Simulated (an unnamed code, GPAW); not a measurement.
**Ballistic transport through a carbon nanotube (4, 4); a Co atom over a ring, cheap and dear**

Aim: T(E), conductance and thermopower of a carbon nanotube (4, 4); a Co atom over a ring, and what cheaper settings cost in accuracy.

Main program and level: GPAW 26.7.0 and the unnamed code; GPAW LCAO, PAW setups; Landauer transmission from Green's functions with principal layers (ASE), zero bias.

Most raw output is cut from this account.

## 1. The structure

The cell holds 193 atoms: 192 C and 1 Co. Its edges and angles: a = 13.424 Å, b = 13.424 Å, c = 29.514 Å, α = 90.0°, β = 90.0°, γ = 90.0°. Regions: left lead, 80 atoms (80 C); channel, 33 atoms (32 C and 1 Co); right lead, 80 atoms (80 C). Vacuum lies along a and b. The structure is stacked along c, and the current runs across the ab planes.

## 2. Plane-wave reference (PBE)

A plane-wave run comes first: its basis does not favour the atoms, so it serves as the reference for the orbital bases.

input.yaml

```yaml
crystal:
  lattice:
    - [13.4240004606, 0.0, 0.0]
    - [0.0, 13.4240004606, 0.0]
    - [0.0, 0.0, 29.514145761]
  atoms:
    - { symbol: C, position: [0.297973768, 0.5, 0.0208333333] }
    - { symbol: C, position: [0.325040151, 0.398986884, 0.0208333333] }
    - { symbol: C, position: [0.398986884, 0.674959849, 0.0208333333] }
    - { symbol: C, position: [0.5, 0.702026232, 0.0208333333] }
    - { symbol: C, position: [0.5, 0.297973768, 0.0208333333] }
    - { symbol: C, position: [0.601013116, 0.325040151, 0.0208333333] }
    - { symbol: C, position: [0.674959849, 0.601013116, 0.0208333333] }
    - { symbol: C, position: [0.702026232, 0.5, 0.0208333333] }
    - { symbol: C, position: [0.304857645, 0.552288236, 0.0625] }
    - { symbol: C, position: [0.357145881, 0.642854119, 0.0625] }
    - { symbol: C, position: [0.357145881, 0.357145881, 0.0625] }
    - { symbol: C, position: [0.447711764, 0.304857645, 0.0625] }
    - { symbol: C, position: [0.552288236, 0.695142355, 0.0625] }
    - { symbol: C, position: [0.642854119, 0.642854119, 0.0625] }
    - { symbol: C, position: [0.642854119, 0.357145881, 0.0625] }
    - { symbol: C, position: [0.695142355, 0.447711764, 0.0625] }
    - { symbol: C, position: [0.297973768, 0.5, 0.1041666667] }
    - { symbol: C, position: [0.325040151, 0.398986884, 0.1041666667] }
    - { symbol: C, position: [0.398986884, 0.674959849, 0.1041666667] }
    - { symbol: C, position: [0.5, 0.702026232, 0.1041666667] }
    - { symbol: C, position: [0.5, 0.297973768, 0.1041666667] }
    - { symbol: C, position: [0.601013116, 0.325040151, 0.1041666667] }
    - { symbol: C, position: [0.674959849, 0.601013116, 0.1041666667] }
    - { symbol: C, position: [0.702026232, 0.5, 0.1041666667] }
    - { symbol: C, position: [0.304857645, 0.552288236, 0.1458333333] }
    - { symbol: C, position: [0.357145881, 0.642854119, 0.1458333333] }
    - { symbol: C, position: [0.357145881, 0.357145881, 0.1458333333] }
    - { symbol: C, position: [0.447711764, 0.304857645, 0.1458333333] }
    - { symbol: C, position: [0.552288236, 0.695142355, 0.1458333333] }
    - { symbol: C, position: [0.642854119, 0.642854119, 0.1458333333] }
[... 157 atom lines left out ...]
    - { symbol: C, position: [0.357145881, 0.357145881, 0.9791666667] }
    - { symbol: C, position: [0.447711764, 0.304857645, 0.9791666667] }
    - { symbol: C, position: [0.552288236, 0.695142355, 0.9791666667] }
    - { symbol: C, position: [0.642854119, 0.642854119, 0.9791666667] }
    - { symbol: C, position: [0.642854119, 0.357145881, 0.9791666667] }
    - { symbol: C, position: [0.695142355, 0.447711764, 0.9791666667] }
magnetization:
  spin_polarized: true
kpoints:
  mp_grid: { grid: [1, 1, 3] }
hamiltonian:
  xc: pbe
  pseudopotentials: { kind: paw, paw: { folder: soft_1 } }
scf:
  occupations: { method: fermi_dirac, width: 0.1 }
output:
  transmission:
    leads: [[0, 16]]
    e_range: [-2, 2]
    de: 0.05
    kmesh: [1, 1]
    reduced_basis: true
  write_potential: true
  write_density: true
  volumetric_format: npy
  elf: true
```

Run with:

```sh
> dft run input.yaml --threads 4 --pin off --max-ram 12288MiB --backend cpu --events-out ev --progress --plain --runs-dir out
```

Elapsed: 5.2 s, on 4 threads of Arm Neoverse V1, shared host; peak memory 0.38 GiB.

The input was rejected at the start.

The program's message: “Error: memory limit exceeded: the `transmission` phase of `transmission` needs 14.45 GiB against the run's memory maximum of 12.00 GiB; largest carriers: transmission 10.22 GiB, source scf state 3.67 …”

## 3. Single-zeta polarised basis

The second zeta is dropped, the polarisation orbitals stay.

This step: GPAW LCAO, PAW setups; Landauer transmission from Green's functions with principal layers (ASE), zero bias (GPAW 26.7.0).

run.py

```python
import json
import numpy as np
from ase import Atoms
from ase.transport.calculators import TransportCalculator
from gpaw import GPAW, FermiDirac
from gpaw.lcao.tools import get_lcao_hamiltonian
from scipy.linalg import eigh

# The junction with lead layers at both ends, along the third cell vector
device = Atoms(
    ['C', 'C', 'C', 'C', 'C', 'C', 'C', 'C', 'C', 'C', 'C', 'C', 'C', 'C', 'C', 'C', 'C', 'C', 'C', 'C', 'C', 'C', 'C', 'C', 'C', 'C', 'C', 'C', 'C', 'C', 'C', 'C', 'C', 'C', 'C', 'C', 'C', 'C', 'C', 'C', 'C', 'C', 'C', 'C', 'C', 'C', 'C', 'C', 'C', 'C', 'C', 'C', 'C', 'C', 'C', 'C', 'C', 'C', 'C', 'C', 'C', 'C', 'C', 'C', 'C', 'C', 'C', 'C', 'C', 'C', 'C', 'C', 'C', 'C', 'C', 'C', 'C', 'C', 'C', 'C', 'C', 'C', 'C', 'C', 'C', 'C', 'C', 'C', 'C', 'C', 'C', 'Co', 'C', 'C', 'C', 'C', 'C', 'C', 'C', 'C', 'C', 'C', 'C', 'C', 'C', 'C', 'C', 'C', 'C', 'C', 'C', 'C', 'C', 'C', 'C', 'C', 'C', 'C', 'C', 'C', 'C', 'C', 'C', 'C', 'C', 'C', 'C', 'C', 'C', 'C', 'C', 'C', 'C', 'C', 'C', 'C', 'C', 'C', 'C', 'C', 'C', 'C', 'C', 'C', 'C', 'C', 'C', 'C', 'C', 'C', 'C', 'C', 'C', 'C', 'C', 'C', 'C', 'C', 'C', 'C', 'C', 'C', 'C', 'C', 'C', 'C', 'C', 'C', 'C', 'C', 'C', 'C', 'C', 'C', 'C', 'C', 'C', 'C', 'C', 'C', 'C', 'C', 'C', 'C', 'C', 'C', 'C', 'C', 'C', 'C', 'C', 'C', 'C'],
    positions=[
        [4.00000, 6.71200, 0.61488],
        [4.36334, 5.35600, 0.61488],
        [5.35600, 9.06066, 0.61488],
        [6.71200, 9.42400, 0.61488],
        [6.71200, 4.00000, 0.61488],
        [8.06800, 4.36334, 0.61488],
        [9.06066, 8.06800, 0.61488],
        [9.42400, 6.71200, 0.61488],
        [4.09241, 7.41392, 1.84463],
        [4.79433, 8.62967, 1.84463],
        [4.79433, 4.79433, 1.84463],
        [6.01008, 4.09241, 1.84463],
        [7.41392, 9.33159, 1.84463],
        [8.62967, 8.62967, 1.84463],
        [8.62967, 4.79433, 1.84463],
        [9.33159, 6.01008, 1.84463],
        [4.00000, 6.71200, 3.07439],
        [4.36334, 5.35600, 3.07439],
        [5.35600, 9.06066, 3.07439],
        [6.71200, 9.42400, 3.07439],
        [6.71200, 4.00000, 3.07439],
        [8.06800, 4.36334, 3.07439],
        [9.06066, 8.06800, 3.07439],
        [9.42400, 6.71200, 3.07439],
        [4.09241, 7.41392, 4.30415],
        [4.79433, 8.62967, 4.30415],
        [4.79433, 4.79433, 4.30415],
        [6.01008, 4.09241, 4.30415],
        [7.41392, 9.33159, 4.30415],
        [8.62967, 8.62967, 4.30415],
[... 157 atom lines left out ...]
        [4.79433, 4.79433, 28.89927],
        [6.01008, 4.09241, 28.89927],
        [7.41392, 9.33159, 28.89927],
        [8.62967, 8.62967, 28.89927],
        [8.62967, 4.79433, 28.89927],
        [9.33159, 6.01008, 28.89927]],
    cell=[[13.424, 0.0, 0.0], [0.0, 13.424, 0.0], [0.0, 0.0, 29.51415]],
    pbc=True,
    magmoms=[0.0, 0.0, 0.0, 0.0, 0.0, 0.0, 0.0, 0.0, 0.0, 0.0, 0.0, 0.0, 0.0, 0.0, 0.0, 0.0, 0.0, 0.0, 0.0, 0.0, 0.0, 0.0, 0.0, 0.0, 0.0, 0.0, 0.0, 0.0, 0.0, 0.0, 0.0, 0.0, 0.0, 0.0, 0.0, 0.0, 0.0, 0.0, 0.0, 0.0, 0.0, 0.0, 0.0, 0.0, 0.0, 0.0, 0.0, 0.0, 0.0, 0.0, 0.0, 0.0, 0.0, 0.0, 0.0, 0.0, 0.0, 0.0, 0.0, 0.0, 0.0, 0.0, 0.0, 0.0, 0.0, 0.0, 0.0, 0.0, 0.0, 0.0, 0.0, 0.0, 0.0, 0.0, 0.0, 0.0, 0.0, 0.0, 0.0, 0.0, 0.5, 0.0, 0.5, 0.0, 0.0, 0.0, 0.0, 0.0, 0.0, 0.0, 0.0, 2.0, 0.0, 0.0, 0.0, 0.0, 0.0, 0.0, 0.0, 0.5, 0.0, 0.5, 0.0, 0.0, 0.0, 0.0, 0.0, 0.0, 0.0, 0.0, 0.5, 0.0, 0.0, 0.0, 0.0, 0.0, 0.0, 0.0, 0.0, 0.0, 0.0, 0.0, 0.0, 0.0, 0.0, 0.0, 0.0, 0.0, 0.0, 0.0, 0.0, 0.0, 0.0, 0.0, 0.0, 0.0, 0.0, 0.0, 0.0, 0.0, 0.0, 0.0, 0.0, 0.0, 0.0, 0.0, 0.0, 0.0, 0.0, 0.0, 0.0, 0.0, 0.0, 0.0, 0.0, 0.0, 0.0, 0.0, 0.0, 0.0, 0.0, 0.0, 0.0, 0.0, 0.0, 0.0, 0.0, 0.0, 0.0, 0.0, 0.0, 0.0, 0.0, 0.0, 0.0, 0.0, 0.0, 0.0, 0.0, 0.0, 0.0, 0.0, 0.0, 0.0, 0.0, 0.0, 0.0, 0.0, 0.0, 0.0, 0.0, 0.0, 0.0])

# One principal layer of the lead: the first 48 atoms of the device
lead = Atoms(
    ['C', 'C', 'C', 'C', 'C', 'C', 'C', 'C', 'C', 'C', 'C', 'C', 'C', 'C', 'C', 'C', 'C', 'C', 'C', 'C', 'C', 'C', 'C', 'C', 'C', 'C', 'C', 'C', 'C', 'C', 'C', 'C', 'C', 'C', 'C', 'C', 'C', 'C', 'C', 'C', 'C', 'C', 'C', 'C', 'C', 'C', 'C', 'C'],
    positions=[
        [4.00000, 6.71200, 0.61488],
        [4.36334, 5.35600, 0.61488],
        [5.35600, 9.06066, 0.61488],
        [6.71200, 9.42400, 0.61488],
        [6.71200, 4.00000, 0.61488],
        [8.06800, 4.36334, 0.61488],
        [9.06066, 8.06800, 0.61488],
        [9.42400, 6.71200, 0.61488],
        [4.09241, 7.41392, 1.84463],
        [4.79433, 8.62967, 1.84463],
        [4.79433, 4.79433, 1.84463],
        [6.01008, 4.09241, 1.84463],
        [7.41392, 9.33159, 1.84463],
        [8.62967, 8.62967, 1.84463],
        [8.62967, 4.79433, 1.84463],
        [9.33159, 6.01008, 1.84463],
        [4.00000, 6.71200, 3.07439],
        [4.36334, 5.35600, 3.07439],
        [5.35600, 9.06066, 3.07439],
        [6.71200, 9.42400, 3.07439],
        [6.71200, 4.00000, 3.07439],
        [8.06800, 4.36334, 3.07439],
        [9.06066, 8.06800, 3.07439],
        [9.42400, 6.71200, 3.07439],
        [4.09241, 7.41392, 4.30415],
        [4.79433, 8.62967, 4.30415],
        [4.79433, 4.79433, 4.30415],
        [6.01008, 4.09241, 4.30415],
        [7.41392, 9.33159, 4.30415],
        [8.62967, 8.62967, 4.30415],
        [8.62967, 4.79433, 4.30415],
        [9.33159, 6.01008, 4.30415],
        [4.00000, 6.71200, 5.53390],
        [4.36334, 5.35600, 5.53390],
        [5.35600, 9.06066, 5.53390],
        [6.71200, 9.42400, 5.53390],
        [6.71200, 4.00000, 5.53390],
        [8.06800, 4.36334, 5.53390],
        [9.06066, 8.06800, 5.53390],
        [9.42400, 6.71200, 5.53390],
        [4.09241, 7.41392, 6.76366],
        [4.79433, 8.62967, 6.76366],
        [4.79433, 4.79433, 6.76366],
        [6.01008, 4.09241, 6.76366],
        [7.41392, 9.33159, 6.76366],
        [8.62967, 8.62967, 6.76366],
        [8.62967, 4.79433, 6.76366],
        [9.33159, 6.01008, 6.76366]],
    cell=[[13.424, 0.0, 0.0], [0.0, 13.424, 0.0], [0.0, 0.0, 7.37854]],
    pbc=True,
    magmoms=[0.0, 0.0, 0.0, 0.0, 0.0, 0.0, 0.0, 0.0, 0.0, 0.0, 0.0, 0.0, 0.0, 0.0, 0.0, 0.0, 0.0, 0.0, 0.0, 0.0, 0.0, 0.0, 0.0, 0.0, 0.0, 0.0, 0.0, 0.0, 0.0, 0.0, 0.0, 0.0, 0.0, 0.0, 0.0, 0.0, 0.0, 0.0, 0.0, 0.0, 0.0, 0.0, 0.0, 0.0, 0.0, 0.0, 0.0, 0.0])

settings = dict(mode='lcao', basis='szp(dzp)', xc='PBE', h=0.18,
                occupations=FermiDirac(0.1), maxiter=250,
                mixer=dict(beta=0.05, nmaxold=8, weight=100.0),
                convergence=dict(density=0.0001))
energies = np.arange(-2, 2 + 1e-9, 0.05)
eta = 0.0001
n1, n2 = 1, 1
# k and -k transmit alike, so half of the mesh across the current serves
mesh = [(i, j) for i in range(n1) for j in range(n2) if (i, j) <= (-i % n1, -j % n2)]
weights = np.array([1 if (i, j) == (-i % n1, -j % n2) else 2 for i, j in mesh]) / (n1 * n2)


def ground_state(atoms, size, txt):
    atoms.calc = GPAW(kpts={'size': size, 'gamma': True}, symmetry={'tolerance': 1e-3}, txt=txt, **settings)
    atoms.get_potential_energy()
    return atoms.calc.get_fermi_level()


def blocks(atoms, fermi, points, nz, cells):
    """H - E_F S and S between cell 0 and the cells above it, at each point across the current."""
    kz = np.arange(nz) / nz
    calc = atoms.calc.fixed_density(kpts=[(*k, z) for k in points for z in kz], symmetry='off', txt=None)
    H, S = get_lcao_hamiltonian(calc)
    H = (H - fermi * S).reshape(len(H), len(points), nz, *S.shape[1:])
    S = S.reshape(H.shape[1:])
    phases = [np.exp(-2j * np.pi * kz * R) / nz for R in cells]
    return [(np.einsum('skzij,z->ksij', H, p), np.einsum('kzij,z->kij', S, p)) for p in phases]


def pair(a, b):
    return np.block([[a, b], [b.T.conj(), a]])


def count_channels(h, s, cells, nk=240):
    """Half the number of times that the lead's bands cross each energy, unfolded to its shortest repeat."""
    b = len(h) // cells
    bands = []
    for k in (np.arange(nk + 1) + 0.5) / nk:
        hk, sk = h[:b, :b].copy(), s[:b, :b].copy()
        for R in range(1, cells):
            phase, block = np.exp(2j * np.pi * k * R), slice(R * b, (R + 1) * b)
            hk += h[:b, block] * phase + (h[:b, block] * phase).T.conj()
            sk += s[:b, block] * phase + (s[:b, block] * phase).T.conj()
        w, u = eigh(sk)
        x = u[:, w > 1e-5] / w[w > 1e-5]**0.5  # drop near-dependent combinations
        bands.append(np.r_[eigh(x.T.conj() @ hk @ x, eigvals_only=True), [1e9] * (w <= 1e-5).sum()])
    below = np.array(bands)[:, :, None] < energies
    return (below[1:] != below[:-1]).sum((0, 1)) / 2


fermi_lead = ground_state(lead, (1, 1, 15), 'lead.txt')
fermi_device = ground_state(device, (1, 1, 3), 'device.txt')
T, channels, eigen, tail, misfit, shifts = [], [], [], 0.0, 0.0, []
for first in range(0, len(mesh), 1):
    points = [(i / n1, j / n2) for i, j in mesh[first:first + 1]]
    (H0k, S0k), (H1k, S1k), (H2k, _) = blocks(lead, fermi_lead, points, 5, range(3))
    [(Hk, Sk)] = blocks(device, fermi_device, points, 2, [0])
    tail = max(tail, abs(H2k).max())
    for H0, S0, H1, S1, H, S in zip(H0k, S0k, H1k, S1k, Hk, Sk):
        n = len(S0)
        # Shift the lead onto the potential of the device's first layer
        shift = ((H[:, 0, 0] - H0[:, 0, 0]) / S0[0, 0]).real.mean()
        shifts.append(shift)
        misfit = max(misfit, abs(H[:, :n, :n] - H0 - shift * S0).max())
        Tk, Ck, Ek = [], [], []
        for s in range(len(H)):
            t = s % len(H0)  # a lead without moments serves both spins
            h1, s1 = pair(H0[t] + shift * S0, H1[t] + shift * S1), pair(S0, S1)
            leads = dict(h1=h1, s1=s1, energies=energies, eta=eta, eta1=eta, eta2=eta)
            calc = TransportCalculator(h=H[s], s=S, eigenchannels=3, **leads)
            Tk.append(calc.get_transmission())
            Ek.append(np.sort(calc.eigenchannels_ne, axis=0)[::-1])
            Ck.append(count_channels(h1, s1, 6))
        T.append(Tk)
        channels.append(Ck)
        eigen.append(Ek)
T, channels = np.array(T), np.array(channels)
mean, open_channels = np.einsum('kse,k->se', T, weights), np.einsum('kse,k->se', channels, weights)

print(f'basis functions: device {len(S)}, principal layer {n}')
print(f'Fermi level: lead {fermi_lead:.4f} eV, device {fermi_device:.4f} eV; lead shifted by {np.mean(shifts):.4f} eV')
print(f'largest coupling past the next layer {tail:.2e} eV, largest misfit of the first layer {misfit:.3f} eV')
print('  E-E_F (eV)   ' + 'T up        T down      channels up  channels down')
for e, t, c in zip(energies, mean.T, open_channels.T):
    print(f'{e:10.3f}  ', *[f'{x:11.4e}' for x in t], *[f'{x:9.4f}' for x in c])

kT = 8.617333e-5 * 500
fine = np.linspace(energies[0], energies[-1], 4001)
both = np.exp(np.interp(fine, energies, np.log(np.maximum(mean.sum(0) * 2 / len(mean), 1e-30))))
fermi = lambda mu: 1 / (1 + np.exp(np.clip((fine - mu) / kT, -200, 200)))
slope = fermi(0) * (1 - fermi(0)) / kT
G = np.trapezoid(both * slope, fine) / 2
seebeck = -np.trapezoid(both * slope * fine, fine) / (2 * G * 500) * 1e6
print(f'conductance at 500 K: {G:.5g} G0 a cell; thermopower {seebeck:.4g} uV/K')
bias = [0.1, 0.2, 0.5, 1.0, 1.5, 2.0]
current = [38.74 * np.trapezoid(both * (fermi(V / 2) - fermi(-V / 2)), fine) for V in bias]
for V, I in zip(bias, current):
    print(f'current from the zero-bias T(E) at {V} V: {I:.5g} uA')
zero = abs(energies).argmin()
json.dump(dict(energies=energies.tolist(), T=mean.tolist(), channels=open_channels.tolist(), G=G, seebeck=seebeck,
               bias=bias, current=current, tail=tail, misfit=misfit, shift=np.mean(shifts), n_device=len(S), n_lead=n,
               fermi=[fermi_lead, fermi_device], energy=device.get_potential_energy(),
               moments=device.get_magnetic_moments().tolist(), mesh=mesh, weights=weights.tolist(),
               T_k=T[:, :, zero].tolist(), eigen=np.array(eigen[0]).tolist()), open('result.json', 'w'))
```

Run with:

```sh
> OMP_NUM_THREADS=1 OPENBLAS_NUM_THREADS=1 python run.py
```

This step gave:

```
conductance                                    : 1.663 G₀
thermopower                                    : 4.212 μV/K
largest coupling past the next principal layer : 4.46e-15 eV
largest misfit of the first principal layer    : 0.03157 eV
shift that aligns the lead                     : -0.01303 eV
basis functions of the junction                : 1737
basis functions of a principal layer           : 432
transmission at the Fermi level, spin up       : 1.971
transmission at the Fermi level, spin down     : 1.278
```

Each spin. Table of transmission, zone mean by energy, zero at the Fermi level:

```tsv
energy (eV)	T, spin up	T, spin down
-2.000	2.23	2.85
-1.900	3.09	2.42
-1.800	2.22	2.30
-1.600	1.94	1.63
-1.400	1.96	1.73
-1.200	1.95	1.67
-1.000	1.95	1.03
-0.800	1.95	1.43
-0.600	1.96	1.68
-0.400	1.96	1.74
-0.200	1.97	1.72
0.000	1.97	1.28
0.200	1.98	1.75
0.350	1.98	1.52
0.400	1.98	1.34
0.600	1.96	1.56
0.800	1.67	1.83
1.000	2.87	3.44
1.050	2.91	3.33
1.200	5.69	5.41
1.400	6.64	6.24
1.600	6.61	6.27
1.800	6.63	6.32
2.000	6.62	6.35
```

Not self-consistent under bias; the bias window is split evenly. Current through one cell, from the zero-bias transmission against bias:

```tsv
bias (V)	current through one cell, from the zero-bias transmission (μA)
0.100	12.9
0.200	26.2
0.500	68.1
1.000	137
1.500	205
2.000	276
```

The transmission of the three most open eigenchannels by energy, zero at the Fermi level:

```tsv
energy (eV)	channel 1 up	channel 2 up	channel 3 up	channel 1 down	channel 2 down	channel 3 down
-2.00	0.997	0.996	0.149	0.999	0.956	0.448
-1.85	0.962	0.880	0.784	0.998	0.933	0.146
-1.70	0.550	2.4e-7	5.9e-8	0.995	1.9e-7	6.6e-9
-1.50	0.990	0.976	8.1e-12	0.988	0.713	6.6e-12
-1.35	0.984	0.972	0	0.968	0.771	0
-1.20	0.987	0.966	0	0.893	0.775	0
-1.05	0.989	0.963	0	0.864	0.563	0
-0.90	0.990	0.964	0	0.866	0.177	0
-0.70	0.990	0.965	0	0.876	0.729	0
-0.55	0.991	0.967	0	0.880	0.824	0
-0.40	0.992	0.968	0	0.877	0.859	0
-0.25	0.994	0.970	0	0.870	0.859	0
-0.10	0.995	0.973	0	0.869	0.773	0
0.00	0.996	0.975	0	0.865	0.413	0
0.10	0.997	0.977	0	0.902	0.636	0
0.25	0.998	0.979	0	0.998	0.711	0
0.40	0.998	0.980	0	0.991	0.344	0
0.55	0.987	0.981	2.6e-12	0.987	0.286	5.3e-12
0.70	0.981	0.916	6.4e-11	0.985	0.815	4.9e-11
0.90	0.985	0.333	2.8e-6	0.990	0.587	1.3e-6
1.05	0.994	0.963	0.949	0.997	0.991	0.940
1.20	0.999	0.991	0.938	0.999	0.991	0.949
1.35	0.999	0.996	0.992	0.999	0.994	0.992
1.50	0.999	0.998	0.997	0.999	0.998	0.997
1.70	0.999	0.998	0.998	0.999	0.998	0.998
1.85	0.999	0.999	0.998	0.999	0.999	0.998
2.00	0.999	0.999	0.999	0.999	0.999	0.999
```

Site moment by element, in μB:

```tsv
element	atoms	mean	spread (r.m.s.)	least	largest
C	192	0.00	0.00	0.00	0.00
Co	1	1.47	0.00	1.47	1.47
```

The atoms farthest from the mean of their element:

```tsv
atom	x, y, z (Å)	site moment (μB)
C91	4.79, 8.63, 14.14	0.00
C100	5.36, 9.06, 15.37	0.00
C85	6.71, 9.42, 12.91	0.00
C83	5.36, 9.06, 12.91	0.00
C102	6.71, 9.42, 15.37	0.00
C96	8.63, 8.63, 14.14	0.00
C74	4.79, 8.63, 11.68	0.00
C108	4.79, 8.63, 16.60	0.00
```

Couplings past the next layer reach 4.5e-15 eV, small enough to drop; the matrix elements of the cell's first layer differ from the bulk lead's by up to 0.032 eV. That layer keeps its own values in the calculation, and only beyond it is the lead taken as perfect.

(Part 1 of 3 ends here.)

[Logs are printed without paths, hosts, clocks, repeated set-up lines and the standing remarks that a program may print on its own settings, such as how far it seeks lower states.]

[Hosts, paths, dates, database ids (printed as entryN), source tags and the programs' standing remarks are cut or masked in the printed files.]
